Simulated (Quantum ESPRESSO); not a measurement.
# RbLiH2 (invented, alpha-NaFeO2 type): band edges, effective masses and transport, part 4 of 6

How do electrons and holes move in RbLiH2 (invented, alpha-NaFeO2 type)? Find the band edges, their curvature and the transport coefficients against doping.

Quantum ESPRESSO 7.5; DFT PBEsol, scalar-relativistic, plane waves, PseudoDojo norm-conserving pseudopotentials.

So far, gap on the ground-state mesh (eV): step 2 (a first look on a coarse mesh) 2.46; step 3 (relaxing the structure) 2.50. The relaxed cell has a = 3.502, c = 18.103 Å (conventional setting).

## 5. Band mesh and path

A mesh of 12×12×12 points at fixed density shows where the extrema lie and feeds the interpolation.

The input, nscf.in:

```
&control
  verbosity = 'high'
   calculation = 'nscf'
   prefix = 'x'
   outdir = './tmp'
   pseudo_dir = './pseudo'
/
&system
  nbnd = 17
   ibrav = 0
   nat = 4
   ntyp = 3
   ecutwfc = 74.0
   occupations = 'fixed'
/
&electrons
  diago_full_acc = .true.
  diago_thr_init = 1.0d-9
   conv_thr = 1.0d-12
   mixing_beta = 0.7
   electron_maxstep = 100
/
ATOMIC_SPECIES
 Li      6.9400  Li.upf
 Rb     85.4678  Rb.upf
 H       1.0080  H.upf
CELL_PARAMETERS angstrom
     1.751177197    1.011042626    6.034478930
    -1.751177197    1.011042626    6.034478930
     0.000000000   -2.022085253    6.034478930
ATOMIC_POSITIONS crystal
 Li     0.000000000   0.000000000   0.000000000
 Rb     0.500000000   0.500000000   0.500000000
 H      0.272201237   0.272201237   0.272201237
 H      0.727798763   0.727798763   0.727798763
K_POINTS automatic
 12 12 12 0 0 0
```

Launch:

```
$ OMP_NUM_THREADS=1 mpirun -n 4 pw.x -nk 4 -in nscf.in > nscf.out
```

Output:

```text
[banner, memory and clock lines left out]
Program PWSCF v.7.5

     Atomic positions and unit cell read from directory:
     ./tmp/x.save/

     Message from routine setup:
     using ibrav=0 with symmetry is DISCOURAGED, use correct ibrav instead

     G-vector sticks info

     bravais-lattice index     =            0
     lattice parameter (alat)  =      12.0267  a.u.
     unit-cell volume          =     432.6007 (a.u.)^3
     number of atoms/cell      =            4
     number of atomic types    =            3
     number of electrons       =        14.00
     number of Kohn-Sham states=           17
     kinetic-energy cutoff     =      74.0000  Ry
     charge density cutoff     =     296.0000  Ry
     Exchange-correlation= PBESOL
                           (   1   4  10   8   0   0   0)

     celldm(1)=  12.026702  celldm(2)=   0.000000  celldm(3)=   0.000000
     celldm(4)=   0.000000  celldm(5)=   0.000000  celldm(6)=   0.000000

     crystal axes: (cart. coord. in units of alat)
               a(1) = (   0.275158   0.158863   0.948183 )
               a(2) = (  -0.275158   0.158863   0.948183 )
               a(3) = (   0.000000  -0.317725   0.948183 )

     reciprocal axes: (cart. coord. in units 2 pi/alat)
               b(1) = (  1.817137  1.049124  0.351550 )
               b(2) = ( -1.817137  1.049124  0.351550 )
               b(3) = (  0.000000 -2.098249  0.351550 )

     PseudoPot. # 1 for Li read from file:
     ./pseudo/Li.upf
     Pseudo is Norm-conserving, Zval =  3.0
     Using radial grid of 1944 points,  4 beta functions with:
                l(1) =   0
                l(2) =   0
                l(3) =   1
                l(4) =   1

     PseudoPot. # 2 for Rb read from file:
     ./pseudo/Rb.upf
     Pseudo is Norm-conserving + core correction, Zval =  9.0
     Using radial grid of 2280 points,  6 beta functions with:
                l(1) =   0
                l(2) =   0
                l(3) =   1
                l(4) =   1
                l(5) =   2
                l(6) =   2

     PseudoPot. # 3 for H  read from file:
     ./pseudo/H.upf
     Pseudo is Norm-conserving, Zval =  1.0
     Using radial grid of 1180 points,  3 beta functions with:
                l(1) =   0
                l(2) =   0
                l(3) =   1

     atomic species   valence    mass     pseudopotential
     Li                3.00     6.94000     Li( 1.00)
     Rb                9.00    85.46780     Rb( 1.00)
     H                 1.00     1.00800     H ( 1.00)

     12 Sym. Ops., with inversion, found

   Cartesian axes

     site n.     atom                  positions (alat units)
         1        Li     tau(   1) = (   0.0000000   0.0000000   0.0000000  )
         2        Rb     tau(   2) = (   0.0000000  -0.0000000   1.4222742  )
         3        H      tau(   3) = (  -0.0000000  -0.0000000   0.7742896  )
         4        H      tau(   4) = (   0.0000000  -0.0000000   2.0702588  )

   Crystallographic axes

     site n.     atom                  positions (cryst. coord.)
         1        Li     tau(   1) = (  0.0000000  0.0000000  0.0000000  )
         2        Rb     tau(   2) = (  0.5000000  0.5000000  0.5000000  )
         3        H      tau(   3) = (  0.2722012  0.2722012  0.2722012  )
         4        H      tau(   4) = (  0.7277988  0.7277988  0.7277988  )

     number of k points=   189
                       cart. coord. in units 2pi/alat
        k(    1) = (   0.0000000   0.0000000   0.0000000), wk =   0.0011574
        k(    2) = (   0.0000000  -0.1748541   0.0292958), wk =   0.0069444
        k(    3) = (   0.0000000  -0.3497081   0.0585916), wk =   0.0069444
        k(    4) = (   0.0000000  -0.5245622   0.0878874), wk =   0.0069444
        k(    5) = (   0.0000000  -0.6994163   0.1171832), wk =   0.0069444
        k(    6) = (   0.0000000  -0.8742703   0.1464790), wk =   0.0069444
        [...]

                       cryst. coord.
        k(    1) = (   0.0000000   0.0000000   0.0000000), wk =   0.0011574
        k(    2) = (  -0.0000000  -0.0000000   0.0833333), wk =   0.0069444
        k(    3) = (  -0.0000000  -0.0000000   0.1666667), wk =   0.0069444
        k(    4) = (  -0.0000000  -0.0000000   0.2500000), wk =   0.0069444
        k(    5) = (  -0.0000000  -0.0000000   0.3333333), wk =   0.0069444
        k(    6) = (  -0.0000000  -0.0000000   0.4166667), wk =   0.0069444
        [...]

     Dense  grid:    37167 G-vectors     FFT dimensions: (  72,  72,  72)

     Dynamical RAM for                 wfc:       1.21 MB

     Dynamical RAM for     wfc (w. buffer):       1.21 MB

     Dynamical RAM for           str. fact:       1.70 MB

     Dynamical RAM for           local pot:       0.00 MB

     Dynamical RAM for          nlocal pot:       2.55 MB

     Dynamical RAM for                qrad:       4.14 MB

     Dynamical RAM for          rho,v,vnew:      10.24 MB

     Dynamical RAM for           G-vectors:       2.41 MB

     Dynamical RAM for          h,s,v(r/c):       0.05 MB

     Dynamical RAM for          <psi|beta>:       0.01 MB

     Dynamical RAM for                 psi:       2.41 MB

     Dynamical RAM for                hpsi:       2.41 MB

     Dynamical RAM for      wfcinit/wfcrot:       2.42 MB

     The potential is recalculated from file :
     ./tmp/x.save/charge-density

     Starting wfcs are    9 randomized atomic wfcs +    8 random wfcs

     Band Structure Calculation
     Davidson diagonalization with overlap

     Computing kpt #:     1  of    48 on this pool

     Computing kpt #:     2  of    48 on this pool

     Computing kpt #:     3  of    48 on this pool

     Computing kpt #:     4  of    48 on this pool

     Computing kpt #:     5  of    48 on this pool

     Computing kpt #:     6  of    48 on this pool

     Computing kpt #:     7  of    48 on this pool

     Computing kpt #:     8  of    48 on this pool

     Computing kpt #:     9  of    48 on this pool

     Computing kpt #:    10  of    48 on this pool

     Computing kpt #:    11  of    48 on this pool

     Computing kpt #:    12  of    48 on this pool

     Computing kpt #:    13  of    48 on this pool

     Computing kpt #:    14  of    48 on this pool

     Computing kpt #:    15  of    48 on this pool

     Computing kpt #:    16  of    48 on this pool

[...]
Computing kpt #:    41  of    48 on this pool

     Computing kpt #:    42  of    48 on this pool

     Computing kpt #:    43  of    48 on this pool

     Computing kpt #:    44  of    48 on this pool

     Computing kpt #:    45  of    48 on this pool

     Computing kpt #:    46  of    48 on this pool

     Computing kpt #:    47  of    48 on this pool

     Computing kpt #:    48  of    48 on this pool

     ethr =  1.00E-09,  avg # of iterations = 31.8

     End of band structure calculation

          k = 0.0000 0.0000 0.0000 (  4651 PWs)   bands (ev):

   -41.6846 -24.0934  -8.2145  -7.4493  -7.4493  -0.7496   2.2264   5.1894
     9.6453   9.6453  11.7022  11.7777  12.5978  12.5978  12.8557  14.1346
    14.1346

          k = 0.0000-0.1749 0.0293 (  4631 PWs)   bands (ev):

   -41.6844 -24.0780  -8.1882  -7.5837  -7.4754  -0.6345   2.2173   5.4169
     9.1087   9.8472  11.6086  11.9039  12.0342  12.1953  12.7119  14.1358
    14.3518

          k = 0.0000-0.3497 0.0586 (  4631 PWs)   bands (ev):

   -41.6839 -24.0356  -8.1152  -7.9299  -7.5455  -0.3221   2.2011   5.9885
     8.2537  10.4342  10.4931  11.4120  11.4946  11.7574  12.7697  13.9141
    14.5019

          k = 0.0000-0.5246 0.0879 (  4648 PWs)   bands (ev):

   -41.6833 -23.9766  -8.3632  -8.0123  -7.6389   0.1114   2.2086   6.3958
     7.7899   9.3147  10.4232  10.8014  11.4213  11.5515  13.0902  13.9482
    14.4178

     [... levels at further points cut ...]
          k = 0.0000 0.0000-0.5273 (  4604 PWs)   bands (ev):

   -41.6845 -24.0934  -8.2402  -7.4494  -7.4494   0.2051   0.7192   6.2675
     9.6026   9.6026  10.6189  11.2008  12.6440  12.6440  12.8526  14.9678
    14.9678

     highest occupied, lowest unoccupied level (ev):     2.6963    5.1728

     XML data file, pseudopotentials, collected wavefunctions
```

The job ended after 2.2 min (4 MPI ranks of Arm Neoverse V1, shared host; peak memory 0.11 GiB).

Numbers from this step:

```yaml
gap_on_the_band_mesh: 2.477 eV
```

## 6. Bands along a path

The levels are followed along a path through the zone.

A path through the symmetry points, for the eye.

bands.in, as its differences from nscf.in of step 5:

```diff
@@ -2,3 +2,3 @@
   verbosity = 'high'
-   calculation = 'nscf'
+   calculation = 'bands'
    prefix = 'x'
@@ -35,3 +35,12 @@
  H      0.727798763   0.727798763   0.727798763
-K_POINTS automatic
- 12 12 12 0 0 0
+K_POINTS crystal
+ 59
+   0.000000000  0.000000000  0.000000000 1
+   0.062500000  0.062500000  0.062500000 1
+   0.125000000  0.125000000  0.125000000 1
+   0.187500000  0.187500000  0.187500000 1
+   0.250000000  0.250000000  0.250000000 1
+   0.312500000  0.312500000  0.312500000 1
+   0.375000000  0.375000000  0.375000000 1
+   0.437500000  0.437500000  0.437500000 1
+      [... 51 more points cut here ...]
```

Launch:

```
$ OMP_NUM_THREADS=1 mpirun -n 4 pw.x -nk 4 -in bands.in > bands.out
```

Output:

```text
[banner, memory and clock lines left out]
Program PWSCF v.7.5

     Atomic positions and unit cell read from directory:
     ./tmp/x.save/

     Message from routine setup:
     using ibrav=0 with symmetry is DISCOURAGED, use correct ibrav instead

     G-vector sticks info

     bravais-lattice index     =            0
     lattice parameter (alat)  =      12.0267  a.u.
     unit-cell volume          =     432.6007 (a.u.)^3
     number of atoms/cell      =            4
     number of atomic types    =            3
     number of electrons       =        14.00
     number of Kohn-Sham states=           17
     kinetic-energy cutoff     =      74.0000  Ry
     charge density cutoff     =     296.0000  Ry
     Exchange-correlation= PBESOL
                           (   1   4  10   8   0   0   0)

     celldm(1)=  12.026702  celldm(2)=   0.000000  celldm(3)=   0.000000
     celldm(4)=   0.000000  celldm(5)=   0.000000  celldm(6)=   0.000000

     crystal axes: (cart. coord. in units of alat)
               a(1) = (   0.275158   0.158863   0.948183 )
               a(2) = (  -0.275158   0.158863   0.948183 )
               a(3) = (   0.000000  -0.317725   0.948183 )

     reciprocal axes: (cart. coord. in units 2 pi/alat)
               b(1) = (  1.817137  1.049124  0.351550 )
               b(2) = ( -1.817137  1.049124  0.351550 )
               b(3) = (  0.000000 -2.098249  0.351550 )

     PseudoPot. # 1 for Li read from file:
     ./pseudo/Li.upf
     Pseudo is Norm-conserving, Zval =  3.0
     Using radial grid of 1944 points,  4 beta functions with:
                l(1) =   0
                l(2) =   0
                l(3) =   1
                l(4) =   1

     PseudoPot. # 2 for Rb read from file:
     ./pseudo/Rb.upf
     Pseudo is Norm-conserving + core correction, Zval =  9.0
     Using radial grid of 2280 points,  6 beta functions with:
                l(1) =   0
                l(2) =   0
                l(3) =   1
                l(4) =   1
                l(5) =   2
                l(6) =   2

     PseudoPot. # 3 for H  read from file:
     ./pseudo/H.upf
     Pseudo is Norm-conserving, Zval =  1.0
     Using radial grid of 1180 points,  3 beta functions with:
                l(1) =   0
                l(2) =   0
                l(3) =   1

     atomic species   valence    mass     pseudopotential
     Li                3.00     6.94000     Li( 1.00)
     Rb                9.00    85.46780     Rb( 1.00)
     H                 1.00     1.00800     H ( 1.00)

     12 Sym. Ops., with inversion, found

   Cartesian axes

     site n.     atom                  positions (alat units)
         1        Li     tau(   1) = (   0.0000000   0.0000000   0.0000000  )
         2        Rb     tau(   2) = (   0.0000000  -0.0000000   1.4222742  )
         3        H      tau(   3) = (  -0.0000000  -0.0000000   0.7742896  )
         4        H      tau(   4) = (   0.0000000  -0.0000000   2.0702588  )

   Crystallographic axes

     site n.     atom                  positions (cryst. coord.)
         1        Li     tau(   1) = (  0.0000000  0.0000000  0.0000000  )
         2        Rb     tau(   2) = (  0.5000000  0.5000000  0.5000000  )
         3        H      tau(   3) = (  0.2722012  0.2722012  0.2722012  )
         4        H      tau(   4) = (  0.7277988  0.7277988  0.7277988  )

     number of k points=    59
                       cart. coord. in units 2pi/alat
        k(    1) = (   0.0000000   0.0000000   0.0000000), wk =   0.0338983
        k(    2) = (   0.0000000   0.0000000   0.0659156), wk =   0.0338983
        k(    3) = (   0.0000000   0.0000000   0.1318311), wk =   0.0338983
        k(    4) = (   0.0000000   0.0000000   0.1977467), wk =   0.0338983
        k(    5) = (   0.0000000   0.0000000   0.2636622), wk =   0.0338983
        k(    6) = (  -0.0000000  -0.0000000   0.3295778), wk =   0.0338983
        [...]

                       cryst. coord.
        k(    1) = (   0.0000000   0.0000000   0.0000000), wk =   0.0338983
        k(    2) = (   0.0625000   0.0625000   0.0625000), wk =   0.0338983
        k(    3) = (   0.1250000   0.1250000   0.1250000), wk =   0.0338983
        k(    4) = (   0.1875000   0.1875000   0.1875000), wk =   0.0338983
        k(    5) = (   0.2500000   0.2500000   0.2500000), wk =   0.0338983
        k(    6) = (   0.3125000   0.3125000   0.3125000), wk =   0.0338983
        [...]

     Dense  grid:    37167 G-vectors     FFT dimensions: (  72,  72,  72)

     Dynamical RAM for                 wfc:       1.21 MB

     Dynamical RAM for     wfc (w. buffer):       1.21 MB

     Dynamical RAM for           str. fact:       1.70 MB

     Dynamical RAM for           local pot:       0.00 MB

     Dynamical RAM for          nlocal pot:       2.55 MB

     Dynamical RAM for                qrad:       4.14 MB

     Dynamical RAM for          rho,v,vnew:      10.24 MB

     Dynamical RAM for           G-vectors:       2.41 MB

     Dynamical RAM for          h,s,v(r/c):       0.05 MB

     Dynamical RAM for          <psi|beta>:       0.01 MB

     Dynamical RAM for                 psi:       2.41 MB

     Dynamical RAM for                hpsi:       2.41 MB

     Dynamical RAM for      wfcinit/wfcrot:       2.42 MB

     The potential is recalculated from file :
     ./tmp/x.save/charge-density

     Starting wfcs are    9 randomized atomic wfcs +    8 random wfcs

     Band Structure Calculation
     Davidson diagonalization with overlap

     Computing kpt #:     1  of    15 on this pool

     Computing kpt #:     2  of    15 on this pool

     Computing kpt #:     3  of    15 on this pool

     Computing kpt #:     4  of    15 on this pool

     Computing kpt #:     5  of    15 on this pool

     Computing kpt #:     6  of    15 on this pool

     Computing kpt #:     7  of    15 on this pool

     Computing kpt #:     8  of    15 on this pool

     Computing kpt #:     9  of    15 on this pool

     Computing kpt #:    10  of    15 on this pool

     Computing kpt #:    11  of    15 on this pool

     Computing kpt #:    12  of    15 on this pool

     Computing kpt #:    13  of    15 on this pool

     Computing kpt #:    14  of    15 on this pool

     Computing kpt #:    15  of    15 on this pool

     ethr =  1.00E-09,  avg # of iterations = 31.4

     End of band structure calculation

          k = 0.0000 0.0000 0.0000 (  4651 PWs)   bands (ev):

   -41.6846 -24.0934  -8.2145  -7.4493  -7.4493  -0.7496   2.2264   5.1894
     9.6453   9.6453  11.7022  11.7777  12.5978  12.5978  12.8557  14.1346
    14.1346

          k = 0.0000 0.0000 0.0659 (  4639 PWs)   bands (ev):

   -41.6846 -24.0934  -8.2155  -7.4493  -7.4493  -0.7293   2.1776   5.2347
     9.6437   9.6437  11.5417  11.9209  12.5975  12.5975  12.7898  14.1624
    14.1624

          k = 0.0000 0.0000 0.1318 (  4636 PWs)   bands (ev):

   -41.6846 -24.0934  -8.2183  -7.4493  -7.4493  -0.6689   2.0408   5.3598
     9.6391   9.6391  11.3472  12.0445  12.5976  12.5976  12.6399  14.2425
    14.2425

          k = 0.0000 0.0000 0.1977 (  4648 PWs)   bands (ev):

   -41.6846 -24.0934  -8.2225  -7.4494  -7.4494  -0.5701   1.8390   5.5390
     9.6321   9.6321  11.1603  12.0206  12.5529  12.6004  12.6004  14.3652
    14.3652

     [... levels at further points cut ...]
          k = 0.0000 0.0000 0.0000 (  4651 PWs)   bands (ev):

   -41.6846 -24.0934  -8.2145  -7.4493  -7.4493  -0.7496   2.2264   5.1894
     9.6453   9.6453  11.7022  11.7777  12.5978  12.5978  12.8557  14.1346
    14.1346

     XML data file, pseudopotentials, collected wavefunctions
```

The job ended after 41 s (4 MPI ranks; peak memory 0.1 GiB).

Electronic bands along the path, in eV, zero at the Fermi or highest occupied level of the dense run; v1 is the highest filled band, c1 the lowest empty one:

```
     point     v2     v1    c1    c2    c3    c4
         Γ  -3.45  -0.47  2.49  6.95  6.95  9.01
   halfway  -3.13  -1.10  3.05  6.93  6.93  8.29
         T  -2.49  -1.98  3.57  6.91  6.91  7.92
   halfway  -2.08  -0.84  4.62  4.92  5.68  5.86
        H2  -0.89  -0.58  3.95  4.32  4.83  5.53
jump to H0  -0.89  -0.58  3.95  4.32  4.83  5.53
   halfway  -1.38  -0.21  3.27  4.53  4.59  6.47
         L  -1.74   0.00  2.62  3.97  5.16  7.22
   halfway  -2.58  -0.49  3.70  5.09  6.62  7.73
         Γ  -3.45  -0.47  2.49  6.95  6.95  9.01
   halfway  -2.28  -0.52  4.47  4.53  5.89  7.09
        S0  -0.75  -0.72  3.97  4.32  4.74  5.71
jump to S2  -0.75  -0.72  3.97  4.32  4.74  5.71
   halfway  -0.94  -0.78  3.05  4.80  5.41  6.48
         F  -1.04  -0.90  2.48  4.85  5.43  7.25
   halfway  -2.46  -0.67  3.87  5.10  6.07  8.30
         Γ  -3.45  -0.47  2.49  6.95  6.95  9.01
```

The electronic bands as a text plot (rows in eV, shown from -3.4 to 6.5 only; labels by their first letter):

```
    6.3 |        + +++    +                  ++     +
    5.9 |       + +     ++       +  +    ++ +  +++++     ++++ +
    5.5 |          +++++      +++  +         +++    +++++    +
    5.0 |        ++      +  ++   ++        + ++ +  +  ++  +++
    4.6 |        ++    ++ ++   ++           +    +++++  ++
    4.2 |       +  +++++++ ++ +              +++++
    3.8 |     ++     +++ +   +    +        +   + ++        ++
    3.4 |   ++            +      + +               +      +  +
    3.0 | ++               ++ +++   +    ++         ++   +    +
    2.6 |+                   +       ++++             +++      ++
    2.1 |
    1.7 |
    1.3 |
    0.9 |
    0.5 |
    0.1 |                  ****
   -0.3 |*         ****  **    **************                 ***
   -0.8 | *       *    **                    *****************
   -1.2 |  *     *    *  *                     *     ****
   -1.6 |   *   *    *    ****               **          *
   -2.0 |    ***  ***         ***                         *
   -2.4 |    *****               **         *              **
   -2.8 |   *                      *       *                 *
   -3.2 |***                        *******                   ***
         Γ   T        H|H    L         Γ         S|S   F        Γ
```

The path shows an indirect gap of 2.48 eV (valence top at L, conduction bottom at F). The least direct gap is 2.62 eV.

(Part 4 of 6 ends here.)

[Launcher and loader lines and one remark on files are left out of these logs.]

[Logs are printed without paths, hosts, clocks, repeated set-up lines and the standing remarks that a program may print on its own settings, such as how far it seeks lower states.]

[Hosts, paths, dates, database ids (printed as entryN), source tags and the programs' standing remarks are cut or masked in the printed files.]
